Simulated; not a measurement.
**The perfect Mo wire of staggered 7-rings about a central row**

Aim: is the Mo wire of staggered 7-rings about a central row a metal or a semiconductor?

Main program and level: unnamed code; DFT PBE, plane waves, PAW; relaxation of a wire's period, in the first sound run; inputs show where later runs differ.

## (1) The structure

The cell holds 16 atoms: 16 Mo. Its edges and angles: a = 13.107 Å, b = 12.949 Å, c = 4.707 Å, α = 90.0°, β = 90.0°, γ = 90.0°. Vacuum lies along a and b. The structure's axis is c.

## (2) Relaxing the period

Band widths follow the bond lengths, so the wire is relaxed first. The atoms and the third cell vector are free; the box across stays fixed as vacuum. Moments are seeded so that a magnetic state can form if it lies lower. A Fermi-Dirac smearing is set since the result may be a metal. The pressure printed is a third of the stress's trace over the whole box, vacuum included; only the stress along the axis is relaxed.

The input, input.yaml:

```yaml
crystal:
  lattice:
    - [13.107, 0.0, 0.0]
    - [0.0, 12.949, 0.0]
    - [0.0, 0.0, 4.7070212746]
  atoms:
    - { symbol: Mo, position: [0.283231109, 0.605676699, 0.0], spin: 2.4 }
    - { symbol: Mo, position: [0.283231109, 0.394336806, 0.0], spin: 2.4 }
    - { symbol: Mo, position: [0.446471478, 0.737444967, 0.0], spin: 2.4 }
    - { symbol: Mo, position: [0.446471478, 0.262568538, 0.0], spin: 2.4 }
    - { symbol: Mo, position: [0.65002889, 0.690417417, 0.0], spin: 2.4 }
    - { symbol: Mo, position: [0.65002889, 0.309596089, 0.0], spin: 2.4 }
    - { symbol: Mo, position: [0.74062046, 0.500006753, 0.0], spin: 2.4 }
    - { symbol: Mo, position: [0.500011916, 0.500006753, 0.25], spin: 2.4 }
    - { symbol: Mo, position: [0.259403372, 0.500006753, 0.5], spin: 2.4 }
    - { symbol: Mo, position: [0.349994943, 0.690417417, 0.5], spin: 2.4 }
    - { symbol: Mo, position: [0.349994943, 0.309596089, 0.5], spin: 2.4 }
    - { symbol: Mo, position: [0.553552354, 0.737444967, 0.5], spin: 2.4 }
    - { symbol: Mo, position: [0.553552354, 0.262568538, 0.5], spin: 2.4 }
    - { symbol: Mo, position: [0.716792724, 0.605676699, 0.5], spin: 2.4 }
    - { symbol: Mo, position: [0.716792724, 0.394336806, 0.5], spin: 2.4 }
    - { symbol: Mo, position: [0.500011916, 0.500006753, 0.75], spin: 2.4 }
magnetization:
  spin_polarized: true
kpoints:
  mp_grid: { grid: [1, 1, 17] }
scf:
  occupations: { method: fermi_dirac, width: 0.05 }
hamiltonian:
  xc: pbe
relax:
  cell: { fix: [a, b, alpha, beta, gamma] }
  max_steps: 60
```

Command:

```sh
dft run input.yaml --threads 4 --pin off --max-ram 16384MiB --backend cpu --events-out ev --progress --plain --runs-dir out
```

Numbers of over 12 decimals in the logs are rounded to 6 here.

The program printed:

```text
Engine: dft, aarch64-unknown-linux-gnu
Pseudopotentials: kind: paw
Pseudopotential: Mo, paw, valence charge 14, recommended cutoff 420 eV (normal), Mo.paw
Functional definition: PBE
  parameter kappa = 0.804
  parameter beta = 0.066725
  exchange = pbe_x(kappa = kappa, mu = beta*pi^2/3)
  correlation = pbe_c(beta = beta)
Crystal: 16 atoms, lattice volume = 798.888 Å³
Basis set: ecut = 420 eV, 15555 PW (Γ), exchange–correlation on 180×180×64 points (8 copies of the dense FFT grid, shifted against one another)
Bands: 158, of which v1, the nominal top of the filled ones, is band 112 counted from 1 (111 counted from 0)
Symmetry: 8 space group operations
Space group: Pmma (ITA 51), of the structure as read, at distance tolerance 9.3e-5 Å
Magnetic group: BNS 51.289 (UNI 387), of the structure as read, at distance tolerance 9.3e-5 Å
k-points: 9 of 17
Non-local potential: Mo, projectors of the file, l = 0: 3, l = 1: 2, l = 2: 2, l = 3: 1
PAW form: soft (Blöchl's): semilocal exchange-correlation on the pseudo side does not see the compensation charge
PAW one-centre angular grid: Mo, 590 points (default); XC on 64 Gauss nodes
Initial density: superposition of atomic densities (neutral atoms: chi_scale 0, normalization atom)
Starting moments: Σ|m| = 38.4 μB on 16 of 16 sites
Initial wavefunctions: pseudopotential atomic-orbital guess
Functional: x = pbe(κ = 0.804, μ = 0.219515), c = pbe(β = 0.066725)
SCF iter   1: F=—  HF=-79264.303987 eV  |F-HF|=—  |Δ(HF+E_count)|=         —  Δρ=3.74e-2 (↑3.74e-2 ↓2.64e-2)  dr2=4.99e1  dr2_m=3.49e0  M=24.421 μB ∫|m|=24.421 μB  β_m=0.30  ethr=3.10e-3  ⟨swp⟩=7.6  Hψ=11408  notcnv=0  defer=5
Mixer restart at iter 1: flushing history
preconditioner: auto → LDOS  [metal: Δε(μ)=0.003 eV  Ē_g=4.643 eV  σ=0.050 eV  W_gap=0.01  n_scr=158 (ndim 8)  ℏωp=12.9 eV  f_vac=0.495  D(μ)=30.19/eV (n_scr^D=234)]
spin=Collinear: LDOS preconditioning applied to the charge; magnetization (m = ρ↑ − ρ↓) channel mixes plain (no charge-response kernel on spin).
SCF iter   2: F=—  HF=-79258.228769 eV  |F-HF|=—  |Δ(HF+E_count)|=    6.08e0  Δρ=2.60e-2 (↑2.60e-2 ↓1.93e-2)  dr2=1.64e1  dr2_m=2.12e0  M=23.234 μB ∫|m|=23.235 μB  β_m=0.52  ethr=3.10e-3  ⟨swp⟩=2.6  Hψ=4780  notcnv=0  defer=240
SCF iter   3: F=—  HF=-79259.877430 eV  |F-HF|=—  |Δ(HF+E_count)|=    1.65e0  Δρ=1.10e-2 (↑1.10e-2 ↓9.86e-3)  dr2=7.38e-1  dr2_m=6.50e-1  M=18.225 μB ∫|m|=18.234 μB  β_m=0.70  ethr=3.10e-3  ⟨swp⟩=2.9  Hψ=5354  notcnv=0  defer=240
SCF iter   4: F=—  HF=-79262.555560 eV  |F-HF|=—  |Δ(HF+E_count)|=    2.68e0  Δρ=6.96e-3 (↑6.96e-3 ↓6.69e-3)  dr2=7.41e-2  dr2_m=3.28e-1  M=11.988 μB ∫|m|=12.057 μB  β_m=0.85  ethr=3.29e-4  ⟨swp⟩=3.0  Hψ=5653  notcnv=0  defer=273
SCF iter   5: F=—  HF=-79264.747182 eV  |F-HF|=—  |Δ(HF+E_count)|=         —  Δρ=9.99e-3 (↑9.76e-3 ↓9.99e-3)  dr2=1.22e-1  dr2_m=6.89e-1  M=3.485 μB ∫|m|=4.270 μB  β_m=1.00  ethr=3.31e-5  ⟨swp⟩=2.4  Hψ=5328  notcnv=0  defer=273  κ⁻¹=2.2e-3(r=3)
SCF iter   6: F=—  HF=-79264.627264 eV  |F-HF|=—  |Δ(HF+E_count)|=   1.20e-1  Δρ=2.20e-3 (↑2.20e-3 ↓1.66e-3)  dr2=5.85e-2  dr2_m=2.04e-2  M=1.997 μB ∫|m|=2.752 μB  β_m=0.85  ethr=2.23e-5  ⟨swp⟩=3.0  Hψ=6094  notcnv=0  defer=273
SCF iter   7: F=—  HF=-79264.661789 eV  |F-HF|=—  |Δ(HF+E_count)|=   3.45e-2  Δρ=1.00e-3 (↑9.05e-4 ↓1.00e-3)  dr2=5.07e-3  dr2_m=5.70e-3  M=1.328 μB ∫|m|=1.964 μB  β_m=0.93  ethr=2.23e-5  ⟨swp⟩=3.5  Hψ=6126  notcnv=0  defer=255
SCF iter   8: F=—  HF=-79264.678201 eV  |F-HF|=—  |Δ(HF+E_count)|=   1.64e-2  Δρ=7.25e-4 (↑7.25e-4 ↓6.87e-4)  dr2=1.87e-3  dr2_m=3.42e-3  M=0.986 μB ∫|m|=1.479 μB  β_m=0.96  ethr=2.26e-6  ⟨swp⟩=2.7  Hψ=5233  notcnv=0  defer=249
SCF iter   9: F=—  HF=-79264.687588 eV  |F-HF|=—  |Δ(HF+E_count)|=   9.39e-3  Δρ=4.98e-4 (↑4.98e-4 ↓4.42e-4)  dr2=2.84e-3  dr2_m=1.35e-3  M=0.582 μB ∫|m|=0.925 μB  β_m=0.98  ethr=8.33e-7  ⟨swp⟩=3.0  Hψ=5568  notcnv=0  defer=255
SCF iter  10: F=—  HF=-79264.691114 eV  |F-HF|=—  |Δ(HF+E_count)|=   3.53e-3  Δρ=2.63e-4 (↑2.63e-4 ↓2.54e-4)  dr2=4.87e-4  dr2_m=4.22e-4  M=0.141 μB ∫|m|=0.371 μB  β_m=0.99  ethr=8.33e-7  ⟨swp⟩=3.0  Hψ=5611  notcnv=0  defer=255
SCF iter  11: F=—  HF=-79264.691372 eV  |F-HF|=—  |Δ(HF+E_count)|=   2.58e-4  Δρ=1.49e-4 (↑1.28e-4 ↓1.49e-4)  dr2=1.32e-4  dr2_m=1.11e-4  M=0.062 μB ∫|m|=0.252 μB  β_m=1.00  ethr=2.17e-7  ⟨swp⟩=2.2  Hψ=4801  notcnv=0  defer=255
SCF iter  12: F=—  HF=-79264.691460 eV  |F-HF|=—  |Δ(HF+E_count)|=   8.87e-5  Δρ=6.87e-5 (↑6.87e-5 ↓6.43e-5)  dr2=3.05e-5  dr2_m=2.91e-5  M=0.008 μB ∫|m|=0.155 μB  β_m=1.00  ethr=5.87e-8  ⟨swp⟩=3.0  Hψ=5536  notcnv=0  defer=255
SCF iter  13: F=—  HF=-79264.691294 eV  |F-HF|=—  |Δ(HF+E_count)|=   1.66e-4  Δρ=4.62e-5 (↑4.60e-5 ↓4.62e-5)  dr2=6.78e-6  dr2_m=1.46e-5  M=-0.009 μB ∫|m|=0.133 μB  β_m=1.00  ethr=1.36e-8  ⟨swp⟩=2.2  Hψ=4671  notcnv=0  defer=255
SCF iter  14: F=—  HF=-79264.691314 eV  |F-HF|=—  |Δ(HF+E_count)|=   1.96e-5  Δρ=3.54e-5 (↑3.51e-5 ↓3.54e-5)  dr2=5.10e-6  dr2_m=8.28e-6  M=0.001 μB ∫|m|=0.105 μB  β_m=1.00  ethr=3.03e-9  ⟨swp⟩=2.9  Hψ=5494  notcnv=0  defer=255
SCF iter  15: F=—  HF=-79264.691328 eV  |F-HF|=—  |Δ(HF+E_count)|=   1.43e-5  Δρ=2.17e-5 (↑2.08e-5 ↓2.17e-5)  dr2=2.82e-6  dr2_m=2.82e-6  M=0.014 μB ∫|m|=0.064 μB  β_m=1.00  ethr=2.28e-9  ⟨swp⟩=3.0  Hψ=5850  notcnv=0  defer=255
SCF iter  16: F=—  HF=-79264.691335 eV  |F-HF|=—  |Δ(HF+E_count)|=   6.66e-6  Δρ=8.95e-6 (↑8.95e-6 ↓8.37e-6)  dr2=1.78e-7  dr2_m=5.17e-7  M=0.014 μB ∫|m|=0.024 μB  β_m=1.00  ethr=1.26e-9  ⟨swp⟩=3.0  Hψ=5892  notcnv=0  defer=255
SCF iter  17: F=—  HF=-79264.691336 eV  |F-HF|=—  |Δ(HF+E_count)|=   1.96e-6  Δρ=5.26e-6 (↑4.95e-6 ↓5.26e-6)  dr2=2.63e-7  dr2_m=1.55e-7  M=0.008 μB ∫|m|=0.011 μB  β_m=1.00  ethr=7.95e-11  ⟨swp⟩=3.2  Hψ=6228  notcnv=0  defer=255
SCF iter  18: F=—  HF=-79264.691337 eV  |F-HF|=—  |Δ(HF+E_count)|=   7.36e-7  Δρ=2.33e-6 (↑2.17e-6 ↓2.33e-6)  dr2=2.41e-7  dr2_m=1.19e-8  M=0.002 μB ∫|m|=0.003 μB  β_m=0.82  ethr=7.95e-11  ⟨swp⟩=3.2  Hψ=6062  notcnv=0  defer=255
SCF iter  19: F=—  HF=-79264.691337 eV  |F-HF|=—  |Δ(HF+E_count)|=   2.16e-8  Δρ=4.65e-7 (↑4.65e-7 ↓4.01e-7)  dr2=5.03e-9  dr2_m=6.28e-10  M=0.000 μB ∫|m|=0.000 μB  β_m=0.79  ethr=7.95e-11  ⟨swp⟩=2.3  Hψ=5116  notcnv=0  defer=255
SCF iter  20: F=-79264.691337 eV  HF=-79264.691337 eV  |F-HF|=2.91e-10  |Δ(HF+E_count)|=   1.59e-9  Δρ=1.51e-7 (↑1.51e-7 ↓1.19e-7)  dr2=5.54e-10  dr2_m=4.73e-11  M=-0.000 μB ∫|m|=0.000 μB  ethr=2.25e-12  ⟨swp⟩=1.0  Hψ=8990  notcnv=0
[...]
spin=Collinear: LDOS preconditioning applied to the charge; magnetization (m = ρ↑ − ρ↓) channel mixes plain (no charge-response kernel on spin).
SCF iter   2: F=—  HF=-79270.455474 eV  |F-HF|=—  |Δ(HF+E_count)|=   4.38e-3  Δρ=2.81e-5 (↑2.81e-5 ↓2.81e-5)  dr2=1.39e-5  dr2_m=2.44e-11  M=-0.000 μB ∫|m|=0.000 μB  β_m=0.45  ethr=1.22e-8  ⟨swp⟩=4.4  Hψ=6044  notcnv=0
SCF iter   3: F=—  HF=-79270.455961 eV  |F-HF|=—  |Δ(HF+E_count)|=   4.87e-4  Δρ=2.12e-5 (↑2.12e-5 ↓2.12e-5)  dr2=5.73e-6  dr2_m=1.81e-11  M=-0.000 μB ∫|m|=0.000 μB  β_m=0.73  ethr=6.19e-9  ⟨swp⟩=3.0  Hψ=3832  notcnv=0
SCF iter   4: F=—  HF=-79270.456810 eV  |F-HF|=—  |Δ(HF+E_count)|=   8.49e-4  Δρ=2.46e-6 (↑2.46e-6 ↓2.45e-6)  dr2=1.52e-7  dr2_m=3.74e-12  M=-0.000 μB ∫|m|=0.000 μB  β_m=0.69  ethr=2.56e-9  ⟨swp⟩=4.0  Hψ=5048  notcnv=0
SCF iter   5: F=—  HF=-79270.456819 eV  |F-HF|=—  |Δ(HF+E_count)|=   8.95e-6  Δρ=5.56e-7 (↑5.56e-7 ↓5.54e-7)  dr2=3.25e-8  dr2_m=1.60e-12  M=-0.000 μB ∫|m|=0.000 μB  β_m=0.67  ethr=6.80e-11  ⟨swp⟩=4.0  Hψ=6009  notcnv=0
SCF iter   6: F=—  HF=-79270.456819 eV  |F-HF|=—  |Δ(HF+E_count)|=   2.01e-8  Δρ=2.59e-7 (↑2.59e-7 ↓2.58e-7)  dr2=3.12e-9  dr2_m=8.32e-13  M=-0.000 μB ∫|m|=0.000 μB  β_m=0.83  ethr=1.45e-11  ⟨swp⟩=2.8  Hψ=3712  notcnv=0
SCF iter   7: F=—  HF=-79270.456812 eV  |F-HF|=—  |Δ(HF+E_count)|=   6.61e-6  Δρ=1.64e-7 (↑1.64e-7 ↓1.62e-7)  dr2=2.33e-9  dr2_m=2.31e-13  M=-0.000 μB ∫|m|=0.000 μB  β_m=0.74  ethr=1.39e-12  ⟨swp⟩=5.2  Hψ=6908  notcnv=0
SCF iter   8: F=—  HF=-79270.456812 eV  |F-HF|=—  |Δ(HF+E_count)|=   4.11e-8  Δρ=9.58e-8 (↑9.58e-8 ↓9.43e-8)  dr2=1.08e-9  dr2_m=1.15e-13  M=-0.000 μB ∫|m|=0.000 μB  β_m=0.87  ethr=1.04e-12  ⟨swp⟩=3.0  Hψ=4096  notcnv=0
SCF iter   9: F=—  HF=-79270.456812 eV  |F-HF|=—  |Δ(HF+E_count)|=   2.06e-8  Δρ=3.63e-8 (↑3.63e-8 ↓3.59e-8)  dr2=2.63e-10  dr2_m=1.83e-14  M=-0.000 μB ∫|m|=0.000 μB  β_m=0.77  ethr=1.00e-12  ⟨swp⟩=3.0  Hψ=4178  notcnv=0
SCF iter  10: F=-79270.456812 eV  HF=-79270.456812 eV  |F-HF|=5.24e-10  |Δ(HF+E_count)|=  2.04e-10  Δρ=1.75e-8 (↑1.75e-8 ↓1.70e-8)  dr2=6.18e-11  dr2_m=5.58e-15  M=-0.000 μB ∫|m|=0.000 μB  ethr=1.00e-12  ⟨swp⟩=3.1  Hψ=8524  notcnv=0
the starting moments were not kept: the SCF closed with an absolute magnetisation of 1.1e-6 μB, where they sum to 38.4 μB in size (16 sites). That is at most 0.1 of that sum. Measured as dr2_m measures the in/out step, that magnetisation stands 2.6e-14 eV from none, at or under the dr2_threshold of 1.6e-10 eV: it is no larger than a step whose dr2_m would equal this threshold.
SCF 9 converged in 10 iterations: F = -79270.456812 eV  dr2 = 6.18e-11
relax step   9: F+E_penalty+E_count = -79270.45681213 eV  Δ(F+E_penalty+E_count) = -7.977e-3 eV  max|allowed force component| = 4.018e-3 eV/Å  Δτ_max = 0.0000 Å  P = -0.037 GPa  Ω = 870.482 Å³  fix = [a, b, alpha, beta, gamma]  reactions: a -0.069, b -0.074 GPa  stress off target by 3.25e-2 GPa on what of the cell is left free  SCF on the basis re-selected at this cell (its energy is not comparable with the rows above)  (10 SCF iters)
basis re-selected at this cell: Δ(F+E_penalty+E_count) = -7.977e-3 eV, ΔP = +0.011 GPa vs the last step (what re-selecting the basis moved, of the pressure what is left beyond the Pulay correction that the steps carried, after the strain that the cell walked since its last selection, with what the two solves' SCF thresholds leave and, on support functions, any second-order correction that the steps lacked; it is no measure of the basis error at this ecutwfc). The dense FFT grid was sized anew with the basis: this SCF ran on 90×90×36 points, the steps before it on 90×90×32, so part of this shift can come from that change (see relax.cell in the input reference). [rest of the remark cut]
SCF converged after 10 iterations
Magnetization: -0.0000 μB (112.0000 up, 112.0000 down)
Absolute magnetization: 0.0000 μB (∫|ρ↑−ρ↓|, with the PAW one-centre terms)
Spin contamination: 0.0000 ħ² per cell (⟨S²⟩ above its minimum at these occupations)
Per-site moments (μB) at R_I (Å): [(-3.862340414643157e-8, 0.983118), (-3.862340413286914e-8, 0.983118), (-6.426700237622273e-11, 0.983118), (-6.426682633723523e-11, 0.983118), (-7.086836887724616e-8, 0.983211), (-7.086836892218177e-8, 0.983211), (2.0814968210369746e-8, 0.983211), (6.289108311588384e-8, 1.057826), (2.0814968179630566e-8, 0.983211), (-7.086836894716904e-8, 0.983211), (-7.086836890387755e-8, 0.983211), (-6.42670661704541e-11, 0.983118), (-6.426690574545917e-11, 0.983118), (-3.8623404148638994e-8, 0.983118), (-3.862340417423424e-8, 0.983118), (6.289108310333601e-8, 1.057826)]
Free energy (F): -79270.456812 eV
Harris-Foulkes:  -79270.456812 eV  (|F-HF|=5.24e-10)
Internal energy: -79270.315011 eV  (E = F + TS)
E sigma→0 (E₀):  -79270.385912 eV
Entropy (-TS):   -0.141801 eV (-8.863 meV/atom)
Fermi energy:    3.445609 eV
--- Per-component energies (eV) ---
  E_band       = -4792.395332
  E_kinetic    = 7057.451570
  E_local      = -102846.817111  (includes V_loc(G=0)·N_el)
  E_nonlocal   = 2322.404899
  E_hartree    = 47315.108572
  E_xc         = -2914.465571
  E_vxc        = -3634.708036  (∫ρ·V_xc dr)
  E_paw        = -51232.603801  (= ΣΔE_a)
  E_vpaw       = -2320.941921  (= ΣTr[D̂ρ^β])
  E_aug_tail   = 0.000698  (compensation charges beyond the density's cutoff)
  E_ewald      = 21028.605732
  E_smearing   = -0.141801  (= −TS)
  E_closure    = -0.000000  (closes the sum)
  Σ components = -79270.456812   (vs F -79270.456812, Δ=0.00e0)
--- Forces (eV/Å), atoms counted from 1 ---
  atom   1  Mo     0.00317842    -0.00199347    -0.00000000
  atom   2  Mo     0.00317842     0.00199347     0.00000000
  atom   3  Mo    -0.00003627    -0.00245632    -0.00000000
  atom   4  Mo    -0.00003627     0.00245632     0.00000000
  atom   5  Mo    -0.00114990    -0.00003296    -0.00000000
  atom   6  Mo    -0.00114990     0.00003296     0.00000000
  atom   7  Mo    -0.00401836    -0.00000000    -0.00000000
  atom   8  Mo     0.00000000    -0.00000000     0.00000000
  atom   9  Mo     0.00401836    -0.00000000     0.00000000
  atom  10  Mo     0.00114990    -0.00003296    -0.00000000
  atom  11  Mo     0.00114990     0.00003296     0.00000000
  atom  12  Mo     0.00003627    -0.00245632    -0.00000000
  atom  13  Mo     0.00003627     0.00245632     0.00000000
  atom  14  Mo    -0.00317842    -0.00199347    -0.00000000
  atom  15  Mo    -0.00317842     0.00199347     0.00000000
  atom  16  Mo     0.00000000     0.00000000     0.00000000
  max |Σ_I F_I| component: 1.73e-18 eV/Å
--- Stress (GPa, compression-positive) ---
       -0.069235       0.000000      -0.000000
        0.000000      -0.073903      -0.000000
       -0.000000      -0.000000       0.032519
  P = ⅓ Tr σ = -0.0369 GPa (-0.369 kbar)
--- Relaxed structure (8 steps of the walk, 8 accepted, 1 SCFs on fresh bases) ---
  F+E_penalty+E_count = -79270.45681213 eV   max|allowed force component| = 4.018e-3 eV/Å   (the final SCF, on the basis selected at the relaxed cell)
  cell:  # Å, volume = 870.4821 Å³
    - [13.107, 0.0, 0.0]
    - [0.0, 12.949, 0.0]
    - [0.0, 0.0, 5.128854]
  atoms:
    - { symbol: Mo, position: [0.311354, 0.592059, 0] }
    - { symbol: Mo, position: [0.311354, 0.407941, 0] }
    - { symbol: Mo, position: [0.453312, 0.707077, 0] }
    - { symbol: Mo, position: [0.453312, 0.292923, 0] }
    - { symbol: Mo, position: [0.630494, 0.665515, 0] }
    - { symbol: Mo, position: [0.630494, 0.334485, 0] }
    - { symbol: Mo, position: [0.710066, 0.500000, 0] }
    - { symbol: Mo, position: [0.50001191625, 0.500000, 0.25] }
    - { symbol: Mo, position: [0.289957, 0.500000, 0.5] }
    - { symbol: Mo, position: [0.369530, 0.665515, 0.5] }
    - { symbol: Mo, position: [0.369530, 0.334485, 0.5] }
    - { symbol: Mo, position: [0.546712, 0.707077, 0.5] }
    - { symbol: Mo, position: [0.546712, 0.292923, 0.5] }
    - { symbol: Mo, position: [0.688670, 0.592059, 0.5] }
    - { symbol: Mo, position: [0.688670, 0.407941, 0.5] }
    - { symbol: Mo, position: [0.50001191625, 0.500000, 0.750000] }
```

It took 12 min on 4 threads of Arm Neoverse V1, shared host; peak memory 3.7 GiB; 47 min of CPU time.

The steps of the relaxation:

```
step  energy less that of the first step (eV)  largest force component (eV/Å)  pressure (GPa)  volume (Å³)
   1                                   0.0000                          1.7261           -7.25       798.89
   2                                  -3.2628                          0.3722            0.34       777.81
   3                                  -4.1534                          0.1146            1.67       796.77
   4                                  -5.4241                          0.0560            1.18       835.63
   5                                  -5.7321                          0.2037           -0.77       874.79
   6                                  -5.7332                          0.2083           -0.75       874.47
   7                                  -5.7569                          0.0340           -0.13       870.11
   8                                  -5.7575                          0.0038           -0.05       870.48
  9*                                  -5.7655                          0.0040           -0.04       870.48
```

Relaxation steps marked * repeat the geometry before them on a plane-wave basis chosen anew for their cell, so energy and pressure can jump there.

The run keeps the 8 symmetry operations that it works with, so distortions that break them were not tested.

```
cell as run  before  after  change
      c (Å)   4.707  5.129  +9.0 %
```

The atoms that moved most (Å, along periodic axes as changes of fractional coordinates times the final cell, across vacuum about the mean position):

```
atom      dx      dy     dz  length
 Mo5  -0.256  -0.322  0.000   0.412
Mo10   0.256  -0.322  0.000   0.412
 Mo6  -0.256   0.322  0.000   0.412
Mo11   0.256   0.322  0.000   0.412
Mo15  -0.369   0.176  0.000   0.409
Mo14  -0.369  -0.176  0.000   0.409
 Mo2   0.369   0.176  0.000   0.409
 Mo1   0.369  -0.176  0.000   0.409
```

This step gave:

* energy at zero smearing: -79270.3859 eV
* cell length along the wire: 5.129 Å

The cell's length comes to 5.129 Å with no moment.

(Part 1 of 3 ends here.)

[Logs are printed without paths, hosts, clocks, repeated set-up lines and the standing remarks that a program may print on its own settings, such as how far it seeks lower states.]

[Hosts, paths, dates, database ids (printed as entryN), source tags and the programs' standing remarks are cut or masked in the printed files.]
